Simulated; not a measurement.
# Ag wire along [111], 19 atoms a period: bands by functional and under strain

Wanted: the relaxed geometry and the bands of the Ag wire along [111], 19 atoms a period.

Program: an electronic-structure code. Level of theory: DFT PBE, plane waves, PAW; relaxation of a wire's period, in the first sound run; inputs show where later runs differ. Results are calculated unless marked as measured.

## Step 1: Set-up

The cell holds 19 atoms: 19 Ag. Cell: a = 14.136 Å, b = 13.577 Å, c = 7.188 Å, α = 90.0°, β = 90.0°, γ = 90.0°. Vacuum lies along a and b. The structure's axis is c.

## Step 2: Relaxing the period

Band widths follow the bond lengths, so the wire is relaxed first. The atoms and the third cell vector are free; the box across stays fixed as vacuum. A Fermi-Dirac smearing is set since the result may be a metal. The pressure printed is a third of the stress's trace over the whole box, vacuum included; only the stress along the axis is relaxed.

input.yaml reads:

```yaml
crystal:
  lattice:
    - [14.136, 0.0, 0.0]
    - [0.0, 13.577, 0.0]
    - [0.0, 0.0, 7.1880108514]
  atoms:
    - { symbol: Ag, position: [0.344315688, 0.499997114, 0.0] }
    - { symbol: Ag, position: [0.44811072, 0.687177316, 0.0] }
    - { symbol: Ag, position: [0.240520656, 0.437603713, 0.333333333] }
    - { symbol: Ag, position: [0.344315688, 0.624783915, 0.333333333] }
    - { symbol: Ag, position: [0.44811072, 0.437603713, 0.333333333] }
    - { symbol: Ag, position: [0.551905752, 0.25042351, 0.333333333] }
    - { symbol: Ag, position: [0.551905752, 0.624783915, 0.333333333] }
    - { symbol: Ag, position: [0.655700784, 0.437603713, 0.333333333] }
    - { symbol: Ag, position: [0.240520656, 0.562390514, 0.666666667] }
    - { symbol: Ag, position: [0.344315688, 0.375210312, 0.666666667] }
    - { symbol: Ag, position: [0.44811072, 0.562390514, 0.666666667] }
    - { symbol: Ag, position: [0.551905752, 0.749570717, 0.666666667] }
    - { symbol: Ag, position: [0.551905752, 0.375210312, 0.666666667] }
    - { symbol: Ag, position: [0.655700784, 0.562390514, 0.666666667] }
    - { symbol: Ag, position: [0.44811072, 0.312816911, 0.0] }
    - { symbol: Ag, position: [0.551905752, 0.499997114, 0.0] }
    - { symbol: Ag, position: [0.655700784, 0.312816911, 0.0] }
    - { symbol: Ag, position: [0.655700784, 0.687177316, 0.0] }
    - { symbol: Ag, position: [0.759495816, 0.499997114, 0.0] }
kpoints:
  mp_grid: { grid: [1, 1, 12] }
scf:
  occupations: { method: fermi_dirac, width: 0.05 }
hamiltonian:
  xc: pbe
relax:
  cell: { fix: [a, b, alpha, beta, gamma] }
  max_steps: 60
```

On the command line:

```
> dft run input.yaml --threads 8 --pin off --max-ram 16384MiB --backend cpu --events-out ev --progress --plain --runs-dir out
```

Numbers of over 12 decimals in the logs are rounded to 6 here.

The log of the run:

```text
Engine: dft, aarch64-unknown-linux-gnu
Pseudopotentials: kind: paw
Pseudopotential: Ag, paw, valence charge 19, recommended cutoff 420 eV (normal), Ag.paw
Functional definition: PBE
  parameter kappa = 0.804
  parameter beta = 0.066725
  exchange = pbe_x(kappa = kappa, mu = beta*pi^2/3)
  correlation = pbe_c(beta = beta)
Crystal: 19 atoms, lattice volume = 1379.555 Å³
Basis set: ecut = 420 eV, 26963 PW (Γ), exchange–correlation on 192×192×100 points (8 copies of the dense FFT grid, shifted against one another)
Bands: 217, of which v1, the nominal top of the filled ones, is band 181 counted from 1 (180 counted from 0)
Symmetry: 2 space group operations
Space group: P2 (ITA 3), of the structure as read, at distance tolerance 1.1e-4 Å
k-points: 7 of 12
Non-local potential: Ag, projectors of the file, l = 0: 3, l = 1: 2, l = 2: 2, l = 3: 1
PAW form: soft (Blöchl's): semilocal exchange-correlation on the pseudo side does not see the compensation charge
PAW one-centre angular grid: Ag, 590 points (default); XC on 64 Gauss nodes
Initial density: superposition of atomic densities (neutral atoms: chi_scale 0, normalization atom), corrected by the library's trained network
Initial wavefunctions: pseudopotential atomic-orbital guess
Functional: x = pbe(κ = 0.804, μ = 0.219515), c = pbe(β = 0.066725)
SCF iter   1: F=—  HF=-144209.491451 eV  |F-HF|=—  |Δ(HF+E_count)|=         —  Δρ=1.24e-3  dr2=6.87e-2  ethr=1.77e-3  ⟨swp⟩=6.9  Hψ=6092  notcnv=0  defer=95
preconditioner: auto → LDOS  [metal: Δε(μ)=0.095 eV  Ē_g=7.469 eV  σ=0.050 eV  W_gap=0.44  n_scr=240 (ndim 8)  ℏωp=14.5 eV  f_vac=0.654  D(μ)=5.01/eV (n_scr^D=8)  β→1.0]
SCF iter   2: F=—  HF=-144209.513637 eV  |F-HF|=—  |Δ(HF+E_count)|=   2.22e-2  Δρ=1.11e-3  dr2=5.41e-2  ethr=1.90e-5  ⟨swp⟩=2.1  Hψ=3090  notcnv=0  defer=170
SCF iter   3: F=—  HF=-144209.503066 eV  |F-HF|=—  |Δ(HF+E_count)|=   1.06e-2  Δρ=3.72e-4  dr2=3.13e-3  ethr=1.50e-5  ⟨swp⟩=2.3  Hψ=2328  notcnv=0  defer=170
SCF iter   4: F=—  HF=-144209.502650 eV  |F-HF|=—  |Δ(HF+E_count)|=   4.16e-4  Δρ=1.19e-4  dr2=2.15e-4  ethr=8.67e-7  ⟨swp⟩=2.0  Hψ=2581  notcnv=0  defer=170
SCF iter   5: F=—  HF=-144209.502604 eV  |F-HF|=—  |Δ(HF+E_count)|=   4.67e-5  Δρ=4.27e-5  dr2=2.71e-5  ethr=5.97e-8  ⟨swp⟩=2.0  Hψ=2581  notcnv=0  defer=170
SCF iter   6: F=—  HF=-144209.502378 eV  |F-HF|=—  |Δ(HF+E_count)|=   2.25e-4  Δρ=1.03e-5  dr2=2.18e-6  ethr=7.51e-9  ⟨swp⟩=2.0  Hψ=2613  notcnv=0  defer=170
SCF iter   7: F=—  HF=-144209.502379 eV  |F-HF|=—  |Δ(HF+E_count)|=   7.62e-7  Δρ=5.14e-6  dr2=4.63e-7  ethr=6.04e-10  ⟨swp⟩=2.0  Hψ=2430  notcnv=0  defer=170
SCF iter   8: F=-144209.502379 eV  HF=-144209.502379 eV  |F-HF|=9.63e-9  |Δ(HF+E_count)|=   7.96e-8  Δρ=1.12e-6  dr2=2.03e-8  ethr=2.77e-11  ⟨swp⟩=4.7  Hψ=4988  notcnv=0
SCF 1 converged in 8 iterations: F = -144209.502379 eV  dr2 = 2.03e-8
  greatest PAW one-centre occupation: 1.000 electrons in one spin orbital (limit 2), on the Ag atom at site 0 (counted from 0), in its partial waves of l = 0
relax step   1: F+E_penalty+E_count = -144209.50237915 eV  Δ(F+E_penalty+E_count) = +0.000e0 eV  max|allowed force component| = 6.561e-1 eV/Å  Δτ_max = 0.0000 Å  P = -1.124 GPa  Ω = 1379.555 Å³  fix = [a, b, alpha, beta, gamma]  reactions: a -1.018, b -0.843 GPa; alpha -0.014 GPa/rad  (8 SCF iters, dr2 threshold 1.00e-7 eV, accepted)
Crystal: 19 atoms, lattice volume = 1338.056 Å³
Basis set: ecut = 420 eV, 26193 PW (Γ), exchange–correlation on 192×192×100 points (8 copies of the dense FFT grid, shifted against one another)
Initial density: handed on by an earlier stage of this run
Initial wavefunctions: those handed on with the density
iter 1 solved again at ethr=5.12e-5 eV; its pass at ethr=3.10e-3 eV (dr2=1.85e-1 eV) is discarded
SCF iter   1: F=—  HF=-144210.062087 eV  |F-HF|=—  |Δ(HF+E_count)|=         —  Δρ=3.62e-3  dr2=1.89e-1  ethr=5.12e-5  ⟨swp⟩=5.0  Hψ=7353  notcnv=0  defer=1
preconditioner: auto → LDOS  [metal: Δε(μ)=0.109 eV  Ē_g=7.697 eV  σ=0.050 eV  W_gap=0.49  n_scr=232 (ndim 8)  ℏωp=14.7 eV  f_vac=0.665  D(μ)=4.21/eV (n_scr^D=8)  β→1.0]
SCF iter   2: F=—  HF=-144210.111942 eV  |F-HF|=—  |Δ(HF+E_count)|=   4.99e-2  Δρ=5.31e-3  dr2=3.45e-1  ethr=5.12e-5  ⟨swp⟩=3.4  Hψ=3012  notcnv=0
SCF iter   3: F=—  HF=-144210.014568 eV  |F-HF|=—  |Δ(HF+E_count)|=   9.74e-2  Δρ=9.42e-4  dr2=1.00e-2  ethr=5.12e-5  ⟨swp⟩=2.0  Hψ=2774  notcnv=0  defer=178
SCF iter   4: F=—  HF=-144210.012496 eV  |F-HF|=—  |Δ(HF+E_count)|=   2.07e-3  Δρ=1.85e-4  dr2=5.15e-4  ethr=2.77e-6  ⟨swp⟩=2.0  Hψ=2549  notcnv=0  defer=178
SCF iter   5: F=—  HF=-144210.011932 eV  |F-HF|=—  |Δ(HF+E_count)|=   5.63e-4  Δρ=4.82e-5  dr2=2.82e-5  ethr=1.43e-7  ⟨swp⟩=2.0  Hψ=2290  notcnv=0  defer=178
SCF iter   6: F=—  HF=-144210.011938 eV  |F-HF|=—  |Δ(HF+E_count)|=   5.54e-6  Δρ=2.00e-5  dr2=4.82e-6  ethr=7.80e-9  ⟨swp⟩=2.1  Hψ=2621  notcnv=0  defer=178
SCF iter   7: F=-144210.011938 eV  HF=-144210.011938 eV  |F-HF|=4.69e-8  |Δ(HF+E_count)|=   3.23e-7  Δρ=5.69e-6  dr2=4.24e-7  ethr=5.26e-10  ⟨swp⟩=4.6  Hψ=4811  notcnv=0
SCF 2 converged in 7 iterations: F = -144210.011938 eV  dr2 = 4.24e-7
relax step   2: F+E_penalty+E_count = -144210.01193813 eV  Δ(F+E_penalty+E_count) = -5.096e-1 eV  max|allowed force component| = 1.981e-1 eV/Å  Δτ_max = 0.1943 Å  P = +0.276 GPa  Ω = 1338.056 Å³  energy of the carried Pulay correction = +4.497e-3 eV  fix = [a, b, alpha, beta, gamma]  reactions: a +0.341, b +0.348 GPa; alpha +0.039 GPa/rad  (7 SCF iters, dr2 threshold 1.90e-6 eV, accepted)
Crystal: 19 atoms, lattice volume = 1336.373 Å³
Basis set: ecut = 420 eV, 26145 PW (Γ), exchange–correlation on 192×192×100 points (8 copies of the dense FFT grid, shifted against one another)
iter 1 solved again at ethr=3.95e-6 eV; its pass at ethr=3.10e-3 eV (dr2=1.43e-2 eV) is discarded
SCF iter   1: F=—  HF=-144210.061106 eV  |F-HF|=—  |Δ(HF+E_count)|=         —  Δρ=1.12e-3  dr2=1.48e-2  ethr=3.95e-6  ⟨swp⟩=3.0  Hψ=6411  notcnv=0
preconditioner: auto → LDOS  [metal: Δε(μ)=0.108 eV  Ē_g=7.723 eV  σ=0.050 eV  W_gap=0.49  n_scr=232 (ndim 8)  ℏωp=14.7 eV  f_vac=0.660  D(μ)=4.68/eV (n_scr^D=8)  β→1.0]
SCF iter   2: F=—  HF=-144210.063627 eV  |F-HF|=—  |Δ(HF+E_count)|=   2.52e-3  Δρ=1.13e-3  dr2=2.61e-2  ethr=3.95e-6  ⟨swp⟩=2.6  Hψ=3227  notcnv=0
SCF iter   3: F=—  HF=-144210.057514 eV  |F-HF|=—  |Δ(HF+E_count)|=   6.11e-3  Δρ=1.95e-4  dr2=4.01e-4  ethr=3.95e-6  ⟨swp⟩=2.1  Hψ=2625  notcnv=0
SCF iter   4: F=—  HF=-144210.057110 eV  |F-HF|=—  |Δ(HF+E_count)|=   4.04e-4  Δρ=1.03e-4  dr2=1.27e-4  ethr=1.11e-7  ⟨swp⟩=2.0  Hψ=2762  notcnv=0
SCF iter   5: F=—  HF=-144210.057079 eV  |F-HF|=—  |Δ(HF+E_count)|=   3.08e-5  Δρ=1.26e-5  dr2=2.03e-6  ethr=3.53e-8  ⟨swp⟩=2.0  Hψ=2641  notcnv=0
SCF iter   6: F=-144210.057080 eV  HF=-144210.057080 eV  |F-HF|=1.49e-8  |Δ(HF+E_count)|=   1.22e-6  Δρ=5.06e-6  dr2=3.64e-7  ethr=5.26e-10  ⟨swp⟩=4.0  Hψ=4812  notcnv=0
SCF 3 converged in 6 iterations: F = -144210.057080 eV  dr2 = 3.64e-7
relax step   3: F+E_penalty+E_count = -144210.05707998 eV  Δ(F+E_penalty+E_count) = -4.514e-2 eV  max|allowed force component| = 5.412e-2 eV/Å  Δτ_max = 0.0528 Å  P = -0.069 GPa  Ω = 1336.373 Å³  energy of the carried Pulay correction = +4.682e-3 eV  fix = [a, b, alpha, beta, gamma]  reactions: a -0.070, b -0.058 GPa; alpha +0.022 GPa/rad  (6 SCF iters, dr2 threshold 1.90e-6 eV, accepted)
[...]
relax step   4: F+E_penalty+E_count = -144210.05955250 eV  Δ(F+E_penalty+E_count) = -2.473e-3 eV  max|allowed force component| = 1.197e-2 eV/Å  Δτ_max = 0.0130 Å  P = -0.030 GPa  Ω = 1334.117 Å³  energy of the carried Pulay correction = +4.932e-3 eV  fix = [a, b, alpha, beta, gamma]  reactions: a -0.039, b -0.031 GPa; alpha +0.014 GPa/rad  (5 SCF iters, dr2 threshold 1.83e-7 eV, accepted)
[...]
relax step   5: F+E_penalty+E_count = -144210.06024020 eV  Δ(F+E_penalty+E_count) = -6.877e-4 eV  max|allowed force component| = 7.811e-3 eV/Å  Δτ_max = 0.0152 Å  P = -0.019 GPa  Ω = 1332.747 Å³  energy of the carried Pulay correction = +5.083e-3 eV  fix = [a, b, alpha, beta, gamma]  reactions: a -0.032, b -0.028 GPa; alpha +0.005 GPa/rad  (7 SCF iters, dr2 threshold 8.95e-9 eV, accepted)
Basis set: ecut = 420 eV, 26061 PW (Γ), exchange–correlation on 192×192×96 points (8 copies of the dense FFT grid, shifted against one another)
Initial wavefunctions: pseudopotential atomic-orbital guess (no wavefunctions were taken with the density)
iter 1 solved again at ethr=6.02e-7 eV; its pass at ethr=3.10e-3 eV (dr2=2.17e-3 eV) is discarded
SCF iter   1: F=—  HF=-144210.053992 eV  |F-HF|=—  |Δ(HF+E_count)|=         —  Δρ=6.29e-5  dr2=8.57e-6  ethr=6.02e-7  ⟨swp⟩=4.6  Hψ=10354  notcnv=0
preconditioner: auto → LDOS  [insulator: Δε(μ)=0.118 eV  Ē_g=7.721 eV  σ=0.050 eV  W_gap=0.53  n_scr=232 (ndim 8)  ℏωp=14.7 eV  f_vac=0.660  D(μ)=4.76/eV (n_scr^D=8)  ε∞_Penn≈4.6  β→1.0]
SCF iter   2: F=—  HF=-144210.054576 eV  |F-HF|=—  |Δ(HF+E_count)|=   5.84e-4  Δρ=3.04e-5  dr2=8.75e-6  ethr=2.37e-9  ⟨swp⟩=3.0  Hψ=2913  notcnv=0
SCF iter   3: F=—  HF=-144210.054574 eV  |F-HF|=—  |Δ(HF+E_count)|=   2.16e-6  Δρ=1.48e-5  dr2=2.36e-6  ethr=2.37e-9  ⟨swp⟩=2.1  Hψ=2781  notcnv=0
SCF iter   4: F=—  HF=-144210.054573 eV  |F-HF|=—  |Δ(HF+E_count)|=   5.71e-7  Δρ=4.07e-6  dr2=1.77e-7  ethr=6.53e-10  ⟨swp⟩=2.0  Hψ=2151  notcnv=0
SCF iter   5: F=—  HF=-144210.054573 eV  |F-HF|=—  |Δ(HF+E_count)|=   4.54e-8  Δρ=1.10e-6  dr2=1.39e-8  ethr=4.89e-11  ⟨swp⟩=2.0  Hψ=2246  notcnv=0
SCF iter   6: F=—  HF=-144210.054573 eV  |F-HF|=—  |Δ(HF+E_count)|=   2.68e-9  Δρ=1.79e-7  dr2=4.14e-10  ethr=3.86e-12  ⟨swp⟩=2.0  Hψ=2766  notcnv=0
SCF iter   7: F=-144210.054573 eV  HF=-144210.054573 eV  |F-HF|=5.82e-11  |Δ(HF+E_count)|=  5.82e-11  Δρ=4.07e-8  dr2=1.91e-11  ethr=1.00e-12  ⟨swp⟩=4.0  Hψ=4795  notcnv=0
SCF 6 converged in 7 iterations: F = -144210.054573 eV  dr2 = 1.91e-11
relax step   6: F+E_penalty+E_count = -144210.05457337 eV  Δ(F+E_penalty+E_count) = +5.667e-3 eV  max|allowed force component| = 7.799e-3 eV/Å  Δτ_max = 0.0000 Å  P = -0.017 GPa  Ω = 1332.747 Å³  fix = [a, b, alpha, beta, gamma]  reactions: a -0.031, b -0.027 GPa; alpha +0.005 GPa/rad  stress off target by 6.56e-3 GPa on what of the cell is left free  SCF on the basis re-selected at this cell (its energy is not comparable with the rows above)  (7 SCF iters)
basis re-selected at this cell: Δ(F+E_penalty+E_count) = +5.667e-3 eV, ΔP = +0.002 GPa vs the last step (what re-selecting the basis moved, of the pressure what is left beyond the Pulay correction that the steps carried, after the strain that the cell walked since its last selection, with what the two solves' SCF thresholds leave and, on support functions, any second-order correction that the steps lacked; it is no measure of the basis error at this ecutwfc). The dense FFT grid was sized anew with the basis: this SCF ran on 96×96×48 points, the steps before it on 96×96×50, so part of this shift can come from that change (see relax.cell in the input reference). [rest of the remark cut]
SCF converged after 7 iterations
Free energy (F): -144210.054573 eV
Harris-Foulkes:  -144210.054573 eV  (|F-HF|=5.82e-11)
Internal energy: -144210.012109 eV  (E = F + TS)
E sigma→0 (E₀):  -144210.033341 eV
Entropy (-TS):   -0.042465 eV (-2.235 meV/atom)
Fermi energy:    1.080395 eV
--- Per-component energies (eV) ---
  E_band       = -10189.391736
  E_kinetic    = 10021.687235
  E_local      = -234072.369386  (includes V_loc(G=0)·N_el)
  E_nonlocal   = 1533.387425
  E_hartree    = 112307.615152
  E_xc         = -3494.824321
  E_vxc        = -4437.352181  (∫ρ·V_xc dr)
  E_paw        = -74155.773841  (= ΣΔE_a)
  E_vpaw       = -7849.980110  (= ΣTr[D̂ρ^β])
  E_aug_tail   = 0.005940  (compensation charges beyond the density's cutoff)
  E_ewald      = 43650.259687
  E_smearing   = -0.042465  (= −TS)
  E_closure    = 0.000000  (closes the sum)
  Σ components = -144210.054573   (vs F -144210.054573, Δ=0.00e0)
--- Forces (eV/Å), atoms counted from 1 ---
  atom   1  Ag    -0.00339294    -0.00000000     0.00000000
  atom   2  Ag    -0.00095461     0.00085817    -0.00098121
  atom   3  Ag     0.00111951    -0.00077915    -0.00051220
  atom   4  Ag    -0.00047764     0.00141762     0.00080410
  atom   5  Ag    -0.00139079    -0.00198958    -0.00062793
  atom   6  Ag    -0.00219325    -0.00178476     0.00444559
  atom   7  Ag     0.00207663     0.00260757     0.00126996
  atom   8  Ag     0.00124179    -0.00264843    -0.00205967
  atom   9  Ag     0.00111951     0.00077915     0.00051220
  atom  10  Ag    -0.00047764    -0.00141762    -0.00080410
  atom  11  Ag    -0.00139079     0.00198958     0.00062793
  atom  12  Ag    -0.00219325     0.00178476    -0.00444559
  atom  13  Ag     0.00207663    -0.00260757    -0.00126996
  atom  14  Ag     0.00124179     0.00264843     0.00205967
  atom  15  Ag    -0.00095461    -0.00085817     0.00098121
  atom  16  Ag     0.00779935    -0.00000000     0.00000000
  atom  17  Ag    -0.00025383    -0.00027962     0.00192816
  atom  18  Ag    -0.00025383     0.00027962    -0.00192816
  atom  19  Ag    -0.00274116     0.00000000     0.00000000
  max |Σ_I F_I| component: 8.70e-7 eV/Å
--- Stress (GPa, compression-positive) ---
       -0.030596      -0.000000       0.000000
       -0.000000      -0.026870      -0.004629
        0.000000      -0.004629       0.006558
  P = ⅓ Tr σ = -0.0170 GPa (-0.170 kbar)
--- Relaxed structure (5 steps of the walk, 5 accepted, 1 SCFs on fresh bases) ---
  F+E_penalty+E_count = -144210.05457337 eV   max|allowed force component| = 7.799e-3 eV/Å   (the final SCF, on the basis selected at the relaxed cell)
  cell:  # Å, volume = 1332.7473 Å³
    - [14.136, 0, 0]
    - [0, 13.577, 0]
    - [0, 0, 6.944124]
  atoms:
    - { symbol: Ag, position: [0.344014, 0.500000, 0] }
    - { symbol: Ag, position: [0.446600, 0.685823, -0.00144889] }
    - { symbol: Ag, position: [0.250801, 0.441919, 0.333013] }
    - { symbol: Ag, position: [0.349831, 0.624573, 0.327264] }
    - { symbol: Ag, position: [0.448048, 0.433012, 0.336348] }
    - { symbol: Ag, position: [0.551100, 0.256415, 0.338111] }
    - { symbol: Ag, position: [0.553913, 0.627605, 0.329428] }
    - { symbol: Ag, position: [0.654950, 0.438225, 0.340671] }
    - { symbol: Ag, position: [0.250801, 0.558081, 0.666987] }
    - { symbol: Ag, position: [0.349831, 0.375427, 0.672736] }
    - { symbol: Ag, position: [0.448048, 0.566988, 0.663652] }
    - { symbol: Ag, position: [0.551100, 0.743585, 0.661889] }
    - { symbol: Ag, position: [0.553913, 0.372395, 0.670572] }
    - { symbol: Ag, position: [0.654950, 0.561775, 0.659329] }
    - { symbol: Ag, position: [0.446600, 0.314177, 0.00144889] }
    - { symbol: Ag, position: [0.549853, 0.500000, 0] }
    - { symbol: Ag, position: [0.649170, 0.315089, 0.00774213] }
    - { symbol: Ag, position: [0.649170, 0.684911, -0.00774213] }
    - { symbol: Ag, position: [0.745564, 0.500000, 0] }
```

Elapsed: 2.9 min, on 8 threads of Arm Neoverse V1, shared host; peak memory 7.4 GiB.

Step by step:

| step | energy less that of the first step (eV) | largest force component (eV/Å) | pressure (GPa) | volume (Å³) |
| --- | --- | --- | --- | --- |
| 1 | 0.0000 | 0.6561 | -1.12 | 1379.56 |
| 2 | -0.5096 | 0.1981 | 0.28 | 1338.06 |
| 3 | -0.5547 | 0.0541 | -0.07 | 1336.37 |
| 4 | -0.5572 | 0.0120 | -0.03 | 1334.12 |
| 5 | -0.5579 | 0.0078 | -0.02 | 1332.75 |
| 6* | -0.5522 | 0.0078 | -0.02 | 1332.75 |

Relaxation steps marked * repeat the geometry before them on a plane-wave basis chosen anew for their cell, so energy and pressure can jump there.

Forces are held to the 2 operations that the run works with; a distortion that breaks them can't arise in this run.

| cell as run | before | after | change |
| --- | --- | --- | --- |
| c (Å) | 7.188 | 6.944 | -3.4 % |

The atoms that moved most (Å, along periodic axes as changes of fractional coordinates times the final cell, across vacuum about the mean position):

| atom | dx | dy | dz | length |
| --- | --- | --- | --- | --- |
| Ag19 | -0.197 | 0.000 | 0.000 | 0.197 |
| Ag3 | 0.145 | 0.059 | -0.002 | 0.157 |
| Ag9 | 0.145 | -0.059 | 0.002 | 0.157 |
| Ag17 | -0.092 | 0.031 | 0.054 | 0.111 |
| Ag18 | -0.092 | -0.031 | -0.054 | 0.111 |
| Ag10 | 0.078 | 0.003 | 0.042 | 0.089 |
| Ag4 | 0.078 | -0.003 | -0.042 | 0.089 |
| Ag6 | -0.011 | 0.081 | 0.033 | 0.089 |

Numbers from this step:

```
energy at zero smearing    : -144210.0333 eV
cell length along the wire : 6.944 Å
```

The cell's length comes to 6.944 Å with spin left out.

[end of part 1 of 3]

[Logs are printed without paths, hosts, clocks, repeated set-up lines and the standing remarks that a program may print on its own settings, such as how far it seeks lower states.]

[Hosts, paths, dates, database ids (printed as entryN), source tags and the programs' standing remarks are cut or masked in the printed files.]
